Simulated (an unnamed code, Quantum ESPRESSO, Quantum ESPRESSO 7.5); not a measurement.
**Ta2NOS MXene, 1 layer: capacitance across a vacuum gap**

How does the Fermi level of Ta2NOS MXene, 1 layer move as charge is added against a counter-electrode?

Program: Quantum ESPRESSO 7.5. Level of theory: plane-wave DFT, LDA, GBRV ultrasoft pseudopotentials (geometry by the unnamed code with PAW datasets; geometry under PBE). Results are calculated unless marked as measured.

**1. The starting structure**

The cell holds 5 atoms: 1 S, 2 Ta, 1 N and 1 O. Cell: a = 3.155 Å, b = 3.155 Å, c = 21.533 Å, α = 90.0°, β = 90.0°, γ = 120.0°. It derives from Ta2NOS. Vacuum lies along c.

This run has no spin polarisation although its electron count is odd. A spin-polarised state was not tried and may lie lower.

**2. Geometry from the unnamed code**

A relaxation in the unnamed code fixes the structure of this slab for the runs on it.

input.yaml reads:

```yaml
crystal:
  lattice:
    - [3.15458, 0.0, 0.0]
    - [-1.57729, 2.7319464183, 0.0]
    - [0.0, 0.0, 21.5329259387]
  atoms:
    - { symbol: S, position: [0.3333333333, 0.6666666667, 0.3715240568] }
    - { symbol: Ta, position: [0.6666666667, 0.3333333333, 0.4563879687] }
    - { symbol: "N", position: [0.0, 0.0, 0.5141930819] }
    - { symbol: Ta, position: [0.3333333333, 0.6666666667, 0.5719981952] }
    - { symbol: O, position: [0.6666666667, 0.3333333333, 0.6284759432] }
kpoints:
  mp_grid: { grid: [12, 12, 1] }
hamiltonian:
  xc: pbe
scf:
  occupations: { method: fermi_dirac, width: 0.05 }
  convergence: { dr2_threshold: 1.0e-08 }
efield:
  axis: 3
  dipole_correction: true
  ramp_position: 0.97
  ramp_width: 0.04
relax:
  f_tol: 0.01
  cell: { fix: [c, alpha, beta] }
output:
  write_potential: true
  write_density: true
  volumetric_format: npy
```

On the command line:

```bash
> dft run input.yaml --threads 4 --pin off --max-ram 8192MiB --backend cpu --events-out ev --progress --plain --runs-dir out
```

Numbers of over 12 decimals in the logs are rounded to 6 here.

Output:

```text
Warning: relax.cell: scf.convergence.dr2_threshold = 1e-8 eV is looser than the 5e-10 eV advised for a relaxation that steers and ends on the stress (1e-10 eV for each atom of the cell: 5). What an SCF threshold leaves in a stress goes as its square root, and in the free energy as the threshold itself, and one threshold admits the most on a small cell: [figures from the program's tests cut] Set scf.convergence.dr2_threshold to 5e-10 eV or tighter. The threshold is an SCF's pass mark: one that does not reach it within its budget of iterations ends unconverged, or closes short of it on a stop that the run arms, and scf.convergence.dr2_threshold's page says what that costs each kind of run
Engine: dft, aarch64-unknown-linux-gnu
Pseudopotentials: kind: paw
Pseudopotential: S, paw, valence charge 6, recommended cutoff 420 eV (normal), S.paw
Pseudopotential: Ta, paw, valence charge 13, recommended cutoff 420 eV (normal), Ta.paw
Pseudopotential: N, paw, valence charge 5, recommended cutoff 420 eV (normal), N.paw
Pseudopotential: O, paw, valence charge 6, recommended cutoff 420 eV (normal), O.paw
Functional definition: PBE
  parameter kappa = 0.804
  parameter beta = 0.066725
  exchange = pbe_x(kappa = kappa, mu = beta*pi^2/3)
  correlation = pbe_c(beta = beta)
Crystal: 5 atoms, lattice volume = 185.574 Å³
Basis set: ecut = 420 eV, 3611 PW (Γ), exchange–correlation on 48×48×288 points (8 copies of the dense FFT grid, shifted against one another)
Bands: 27, of which v1, the nominal top of the filled ones, is band 22 counted from 1 (21 counted from 0)
Symmetry: 6 space group operations
Space group: P3m1 (ITA 156), of the structure as read, at distance tolerance 5.7e-5 Å
k-points: 19 of 144 (time reversal used)
Non-local potential: S, projectors of the file, l = 0: 2, l = 1: 2, l = 2: 2
Non-local potential: Ta, projectors of the file, l = 0: 3, l = 1: 2, l = 2: 2, l = 3: 1
Non-local potential: N, projectors of the file, l = 0: 2, l = 1: 2, l = 2: 1
Non-local potential: O, projectors of the file, l = 0: 2, l = 1: 2, l = 2: 1
PAW form: soft (Blöchl's): semilocal exchange-correlation on the pseudo side does not see the compensation charge
PAW one-centre angular grid: S, 110 points (default); XC on 64 Gauss nodes
PAW one-centre angular grid: Ta, 590 points (default); XC on 64 Gauss nodes
PAW one-centre angular grid: N, 110 points (default); XC on 64 Gauss nodes
PAW one-centre angular grid: O, 110 points (default); XC on 64 Gauss nodes
Initial density: superposition of atomic densities (neutral atoms: chi_scale 0, normalization atom), corrected by the library's trained network
Initial wavefunctions: pseudopotential atomic-orbital guess
Functional: x = pbe(κ = 0.804, μ = 0.219515), c = pbe(β = 0.066725)
SCF iter   1: F=—  HF=-21721.981546 eV  |F-HF|=—  |Δ(HF+E_count)|=         —  Δρ=3.53e-3  dr2=4.45e-2  ethr=1.77e-3  p=-0.044 e·Å  D=-4.28e-2 V/Å  ΔV_dip=0.92 eV  dr2_dipole=6.76e-3  V_vac-E_F(+/−)=6.11/5.19 eV  ⟨swp⟩=8.6  Hψ=3018  notcnv=0
efield: sawtooth ramp at fractional position 0.9700 (set: `efield.ramp_position`, or a place that a band, a saddle search or an elastic batch's reference lends), width 0.0400; the density the first Hamiltonian is built on has a dipole p = -0.044 e·Å; the dipole correction subtracts the counter field D = -4.28e-2 V/Å, which shifts the + side's vacuum level by +0.92 eV against the − side's; the planar-averaged density in the ramp window peaks in size at 2.9e-5 e/Å³
preconditioner: auto → LDOS  [metal: Δε(μ)=0.055 eV  Ē_g=9.180 eV  σ=0.050 eV  W_gap=0.26  n_scr=14 (ndim 8)  ℏωp=14.2 eV  f_vac=0.606  D(μ)=1.60/eV (n_scr^D=8)  β→1.0]
SCF iter   2: F=—  HF=-21721.980641 eV  |F-HF|=—  |Δ(HF+E_count)|=   9.05e-4  Δρ=1.41e-3  dr2=1.61e-2  ethr=1.03e-4  p=-0.033 e·Å  D=-3.24e-2 V/Å  ΔV_dip=0.70 eV  dr2_dipole=1.26e-3  V_vac-E_F(+/−)=5.74/5.04 eV  ⟨swp⟩=2.7  Hψ=976  notcnv=0  defer=4
SCF iter   3: F=—  HF=-21721.979408 eV  |F-HF|=—  |Δ(HF+E_count)|=   1.23e-3  Δρ=4.25e-4  dr2=1.31e-3  ethr=3.75e-5  p=-0.034 e·Å  D=-3.32e-2 V/Å  ΔV_dip=0.72 eV  dr2_dipole=2.90e-5  V_vac-E_F(+/−)=5.85/5.13 eV  ⟨swp⟩=2.0  Hψ=651  notcnv=0  defer=4
SCF iter   4: F=—  HF=-21721.979322 eV  |F-HF|=—  |Δ(HF+E_count)|=   8.62e-5  Δρ=1.23e-4  dr2=3.70e-5  ethr=3.05e-6  p=-0.035 e·Å  D=-3.45e-2 V/Å  ΔV_dip=0.74 eV  dr2_dipole=1.88e-6  V_vac-E_F(+/−)=5.84/5.10 eV  ⟨swp⟩=2.5  Hψ=772  notcnv=0  defer=4
SCF iter   5: F=—  HF=-21721.979298 eV  |F-HF|=—  |Δ(HF+E_count)|=   2.40e-5  Δρ=3.06e-5  dr2=8.11e-7  ethr=8.61e-8  p=-0.035 e·Å  D=-3.42e-2 V/Å  ΔV_dip=0.74 eV  dr2_dipole=1.94e-8  V_vac-E_F(+/−)=5.84/5.10 eV  ⟨swp⟩=3.2  Hψ=1058  notcnv=0  defer=4
SCF iter   6: F=—  HF=-21721.979282 eV  |F-HF|=—  |Δ(HF+E_count)|=   1.67e-5  Δρ=7.93e-6  dr2=9.29e-8  ethr=1.89e-9  p=-0.035 e·Å  D=-3.42e-2 V/Å  ΔV_dip=0.74 eV  dr2_dipole=7.00e-10  V_vac-E_F(+/−)=5.84/5.10 eV  ⟨swp⟩=2.5  Hψ=906  notcnv=0  defer=4
SCF iter   7: F=-21721.979282 eV  HF=-21721.979282 eV  |F-HF|=3.20e-8  |Δ(HF+E_count)|=   1.53e-7  Δρ=2.24e-6  dr2=6.48e-9  ethr=2.33e-11  p=-0.035 e·Å  D=-3.42e-2 V/Å  ΔV_dip=0.74 eV  dr2_dipole=4.15e-11  V_vac-E_F(+/−)=5.84/5.10 eV  ⟨swp⟩=9.2  Hψ=4397  notcnv=0
SCF 1 converged in 7 iterations: F = -21721.979282 eV  dr2 = 6.48e-9
  greatest PAW one-centre occupation: 0.999 electrons in one spin orbital (limit 2), on the Ta atom at site 1 (counted from 0), in its partial waves of l = 0
relax step   1: F+E_penalty+E_count = -21721.97928175 eV  Δ(F+E_penalty+E_count) = +0.000e0 eV  max|allowed force component| = 2.360e0 eV/Å  Δτ_max = 0.0000 Å  P = -3.774 GPa  Ω = 185.574 Å³  fix = [c, alpha, beta]  reactions: c -9.044 GPa  (7 SCF iters, accepted)
Crystal: 5 atoms, lattice volume = 187.202 Å³
Basis set: ecut = 420 eV, 3671 PW (Γ), exchange–correlation on 48×48×288 points (8 copies of the dense FFT grid, shifted against one another)
Initial density: handed on by an earlier stage of this run
Initial wavefunctions: those handed on with the density
iter 1 solved again at ethr=8.15e-4 eV; its pass at ethr=3.10e-3 eV (dr2=3.51e-1 eV) is discarded
SCF iter   1: F=—  HF=-21722.549239 eV  |F-HF|=—  |Δ(HF+E_count)|=         —  Δρ=1.11e-2  dr2=3.66e-1  ethr=8.15e-4  p=-0.035 e·Å  D=-3.42e-2 V/Å  ΔV_dip=0.74 eV  dr2_dipole=3.92e-3  V_vac-E_F(+/−)=5.87/5.14 eV  ⟨swp⟩=1.3  Hψ=3823  notcnv=0
[...]
relax step   6: F+E_penalty+E_count = -21722.54736538 eV  Δ(F+E_penalty+E_count) = -1.769e-4 eV  max|allowed force component| = 2.987e-2 eV/Å  Δτ_max = 0.0045 Å  P = -0.059 GPa  Ω = 192.519 Å³  energy of the carried Pulay correction = -5.647e-3 eV  fix = [c, alpha, beta]  reactions: c -0.077 GPa  (6 SCF iters, accepted)
[...]
relax step   7: F+E_penalty+E_count = -21722.54746935 eV  Δ(F+E_penalty+E_count) = -1.040e-4 eV  max|allowed force component| = 2.546e-3 eV/Å  Δτ_max = 0.0012 Å  P = -0.007 GPa  Ω = 192.445 Å³  energy of the carried Pulay correction = -5.588e-3 eV  fix = [c, alpha, beta]  reactions: c -0.029 GPa  (5 SCF iters, accepted)
[...]
relax step   8: F+E_penalty+E_count = -21722.55442928 eV  Δ(F+E_penalty+E_count) = -6.960e-3 eV  max|allowed force component| = 2.308e-3 eV/Å  Δτ_max = 0.0000 Å  P = +0.048 GPa  Ω = 192.445 Å³  fix = [c, alpha, beta]  reactions: c +0.002 GPa  stress off target by 7.14e-2 GPa on what of the cell is left free  SCF on the basis re-selected at this cell (its energy is not comparable with the rows above)  (5 SCF iters)
[...]
relax step   9: F+E_penalty+E_count = -21722.55432023 eV  Δ(F+E_penalty+E_count) = +1.090e-4 eV  max|allowed force component| = 4.599e-3 eV/Å  Δτ_max = 0.0011 Å  P = -0.003 GPa  Ω = 192.635 Å³  energy of the carried Pulay correction = -1.493e-4 eV  fix = [c, alpha, beta]  reactions: c -0.004 GPa  (5 SCF iters, accepted)
iter 1 solved again at ethr=4.77e-7 eV; its pass at ethr=3.10e-3 eV (dr2=2.05e-4 eV) is discarded
SCF iter   1: F=—  HF=-21722.554404 eV  |F-HF|=—  |Δ(HF+E_count)|=         —  Δρ=1.06e-5  dr2=1.76e-8  ethr=4.77e-7  p=0.003 e·Å  D=2.79e-3 V/Å  ΔV_dip=-0.06 eV  dr2_dipole=5.65e-11  V_vac-E_F(+/−)=4.99/5.05 eV  ⟨swp⟩=4.3  Hψ=4580  notcnv=0
efield: sawtooth ramp at fractional position 0.9700 (set: `efield.ramp_position`, or a place that a band, a saddle search or an elastic batch's reference lends), width 0.0400; the density the first Hamiltonian is built on has a dipole p = 0.003 e·Å; the dipole correction subtracts the counter field D = 2.79e-3 V/Å, which shifts the + side's vacuum level by -0.06 eV against the − side's; the planar-averaged density in the ramp window peaks in size at 4.2e-6 e/Å³
eigensolver tolerance schedule: the retry pair's looser diagonalisation over-reported the residual by 11678.38 of it (diagonalisation noise at an unbounded share of the residual, at the tolerance the schedule requests for it); recorded, not acted on — ethr = c·dr2/N_el stays at c = 1.0e-1
preconditioner: auto → LDOS  [metal: Δε(μ)=0.110 eV  Ē_g=9.563 eV  σ=0.050 eV  W_gap=0.48  n_scr=14 (ndim 8)  ℏωp=13.9 eV  f_vac=0.630  D(μ)=1.29/eV (n_scr^D=6)  β→1.0]
SCF iter   2: F=—  HF=-21722.554453 eV  |F-HF|=—  |Δ(HF+E_count)|=   4.96e-5  Δρ=4.15e-6  dr2=3.08e-8  ethr=4.08e-11  p=0.003 e·Å  D=2.78e-3 V/Å  ΔV_dip=-0.06 eV  dr2_dipole=1.55e-10  V_vac-E_F(+/−)=4.99/5.05 eV  ⟨swp⟩=5.0  Hψ=1789  notcnv=0
SCF iter   3: F=-21722.554453 eV  HF=-21722.554453 eV  |F-HF|=1.20e-10  |Δ(HF+E_count)|=   1.35e-9  Δρ=9.01e-7  dr2=1.02e-9  ethr=2.33e-11  p=0.003 e·Å  D=2.78e-3 V/Å  ΔV_dip=-0.06 eV  dr2_dipole=8.91e-13  V_vac-E_F(+/−)=4.99/5.05 eV  ⟨swp⟩=11.9  Hψ=4619  notcnv=0
SCF 10 converged in 3 iterations: F = -21722.554453 eV  dr2 = 1.02e-9
relax step  10: F+E_penalty+E_count = -21722.55445334 eV  Δ(F+E_penalty+E_count) = -1.331e-4 eV  max|allowed force component| = 4.609e-3 eV/Å  Δτ_max = 0.0000 Å  P = -0.002 GPa  Ω = 192.635 Å³  fix = [c, alpha, beta]  reactions: c -0.004 GPa  stress off target by 1.92e-3 GPa on what of the cell is left free  SCF on the basis re-selected at this cell (its energy is not comparable with the rows above)  (3 SCF iters)
basis re-selected at this cell: Δ(F+E_penalty+E_count) = -1.331e-4 eV, ΔP = +0.000 GPa vs the last step (what re-selecting the basis moved, of the pressure what is left beyond the Pulay correction that the steps carried, after the strain that the cell walked since its last selection, with what the two solves' SCF thresholds leave and, on support functions, any second-order correction that the steps lacked; it is no m [...]
WARN: The output density's exchange-correlation potential varies sharply where the density is thin. Do not read a vacuum level from v_tot or v_xc, or from such a field of the output density. On a cell that repeats whose density bears no net charge and no dipole along the vacuum's axis use v_es (v_loc + v_h of the components); under efield.dipole_correction with no amplitude use v_es + v_field, which holds any externa [...]
SCF converged after 3 iterations
Free energy (F): -21722.554453 eV
Harris-Foulkes:  -21722.554453 eV  (|F-HF|=1.20e-10)
Internal energy: -21722.543949 eV  (E = F + TS)
E sigma→0 (E₀):  -21722.549201 eV
Entropy (-TS):   -0.010505 eV (-2.101 meV/atom)
Fermi energy:    1.945566 eV
Dipole field:    D = 0.002781 V/Å  (p = 0.002960 e·Å, saw-weighted, corrected)
Work function:   Φ+ = 4.9920 eV   Φ− = 5.0519 eV
Levels:          The Fermi level and band energies are counted from a zero that moves with the ramp; work functions are not
--- Per-component energies (eV) ---
  E_band       = -826.843866
  E_kinetic    = 1147.247692
  E_local      = -37502.951705  (includes V_loc(G=0)·N_el)
  E_nonlocal   = 150.420097
  E_hartree    = 18166.258364
  E_xc         = -669.403474
  E_vxc        = -668.119755  (∫ρ·V_xc dr)
  E_paw        = -17678.906657  (= ΣΔE_a)
  E_vpaw       = -285.908474  (= ΣTr[D̂ρ^β])
  E_aug_tail   = 0.002880  (compensation charges beyond the density's cutoff)
  E_efield     = 0.000004  (sawtooth field / dipole correction)
  E_vefield    = -0.051179  (∫n·V_field dr)
  E_ewald      = 14664.788851
  E_smearing   = -0.010505  (= −TS)
  E_closure    = 0.000000  (closes the sum)
  Σ components = -21722.554453   (vs F -21722.554453, Δ=0.00e0)
--- Forces (eV/Å), atoms counted from 1 ---
  atom   1  S      0.00000000    -0.00000000    -0.00034591
  atom   2  Ta    -0.00000000     0.00000000     0.00266622
  atom   3  N      0.00000000     0.00000000     0.00032896
  atom   4  Ta     0.00000000     0.00000000    -0.00461126
  atom   5  O     -0.00000000     0.00000000     0.00195112
  max |Σ_I F_I| component: 1.09e-5 eV/Å
--- Stress (GPa, compression-positive) ---
       -0.001924       0.000000      -0.000000
        0.000000      -0.001924       0.000000
       -0.000000       0.000000      -0.003613
  P = ⅓ Tr σ = -0.0025 GPa (-0.025 kbar)
--- Band table (eV; the first three rows and the last of 19) ---
  k-point 0: bands = [... 18 lower, 0.2249, 0.2249, 0.7303, 0.7303, 1.3170, 2.8353, 3.3072, 3.3072, ... 1 higher]
  k-point 1: bands = [... 18 lower, -0.3086, -0.0808, 0.7406, 1.1495, 1.5586, 2.9269, 3.3926, 3.4566, ... 1 higher]
  k-point 2: bands = [... 18 lower, -0.7819, -0.3388, 0.3170, 1.6856, 2.0224, 3.0877, 3.7457, 3.8511, ... 1 higher]
  k-point 18: bands = [... 18 lower, -2.4619, -1.9468, 1.4597, 2.1885, 2.4388, 4.1085, 4.4900, 4.7657, ... 1 higher]
--- Relaxed structure (8 steps of the walk, 7 accepted, 2 SCFs on fresh bases) ---
  F+E_penalty+E_count = -21722.55445334 eV   max|allowed force component| = 4.609e-3 eV/Å   (the final SCF, on the basis selected at the relaxed cell)
  cell:  # Å, volume = 192.6353 Å³
    - [3.214038, 0.0, 0]
    - [-1.607019, 2.783439, 0]
    - [0, 0, 21.5329259387]
  atoms:
    - { symbol: S, position: [0.333333, 0.666667, 0.383473] }
    - { symbol: Ta, position: [0.666667, 0.333333, 0.458689] }
    - { symbol: N, position: [1.0829097324735236e-18, 0, 0.516337] }
    - { symbol: Ta, position: [0.333333, 0.666667, 0.567838] }
    - { symbol: O, position: [0.666667, 0.333333, 0.616243] }
```

The job ended after 19 s (4 threads of Arm Neoverse V2, shared host; peak memory 0.52 GiB).

The steps of the relaxation:

| step | energy less that of the first step (eV) | largest force component (eV/Å) | pressure (GPa) | volume (Å³) |
| --- | --- | --- | --- | --- |
| 1 | 0.0000 | 2.3598 | -3.77 | 185.57 |
| 2 | -0.4911 | 0.7134 | 0.08 | 187.20 |
| 3 | -0.4784 | 1.4063 | 0.55 | 196.35 |
| 4 | -0.5662 | 0.2012 | -0.05 | 191.85 |
| 5 | -0.5679 | 0.0620 | 0.05 | 192.50 |
| 6 | -0.5681 | 0.0299 | -0.06 | 192.52 |
| 7 | -0.5682 | 0.0025 | -0.01 | 192.45 |
| 8* | -0.5751 | 0.0023 | 0.05 | 192.45 |
| 9 | -0.5750 | 0.0046 | 0.00 | 192.64 |
| 10* | -0.5752 | 0.0046 | 0.00 | 192.64 |

Relaxation steps marked * repeat the geometry before them on a plane-wave basis chosen anew for their cell, so energy and pressure can jump there. Relaxation step 3 was tried and not accepted.

| cell as run | before | after | change |
| --- | --- | --- | --- |
| a (Å) | 3.155 | 3.214 | +1.9 % |
| b (Å) | 3.155 | 3.214 | +1.9 % |

The atoms that moved most (Å, along periodic axes as changes of fractional coordinates times the final cell, across vacuum about the mean position):

| atom | dx | dy | dz | length |
| --- | --- | --- | --- | --- |
| O5 | 0.000 | 0.000 | -0.263 | 0.263 |
| S1 | 0.000 | 0.000 | 0.257 | 0.257 |
| Ta4 | 0.000 | 0.000 | -0.090 | 0.090 |
| Ta2 | 0.000 | 0.000 | 0.050 | 0.050 |
| N3 | 0.000 | 0.000 | 0.046 | 0.046 |

Final coordinates:

```xyz
5
Lattice="3.2140 0.0000 0.0000 -1.6070 2.7834 0.0000 0.0000 0.0000 21.5329" Properties=species:S:1:pos:R:3
S     0.0000    1.8556    8.2573
Ta    1.6070    0.9278    9.8769
N     0.0000    0.0000   11.1182
Ta    0.0000    1.8556   12.2272
O     1.6070    0.9278   13.2695
```

Read from the output:

```
free energy                     : -21722.5545 eV
energy at zero smearing         : -21722.5492 eV
smearing term TS                : 0.01050 eV
Fermi energy                    : 1.946 eV
symmetry operations             : 6
work function of the upper face : 4.992 eV
work function of the lower face : 5.052 eV
dipole along the normal         : 0.002960 e·Å
```

(Continued in part 2 of 5.)

[Logs are printed without paths, hosts, clocks, repeated set-up lines and the standing remarks that a program may print on its own settings, such as how far it seeks lower states.]

[Hosts, paths, dates, database ids (printed as entryN), source tags and the programs' standing remarks are cut or masked in the printed files.]

[Maps of the electrostatic potential energy from the unnamed code leave out the sawtooth potential of an applied field or a dipole correction, so their vacuum need not be flat; planar profiles and work functions include it.]
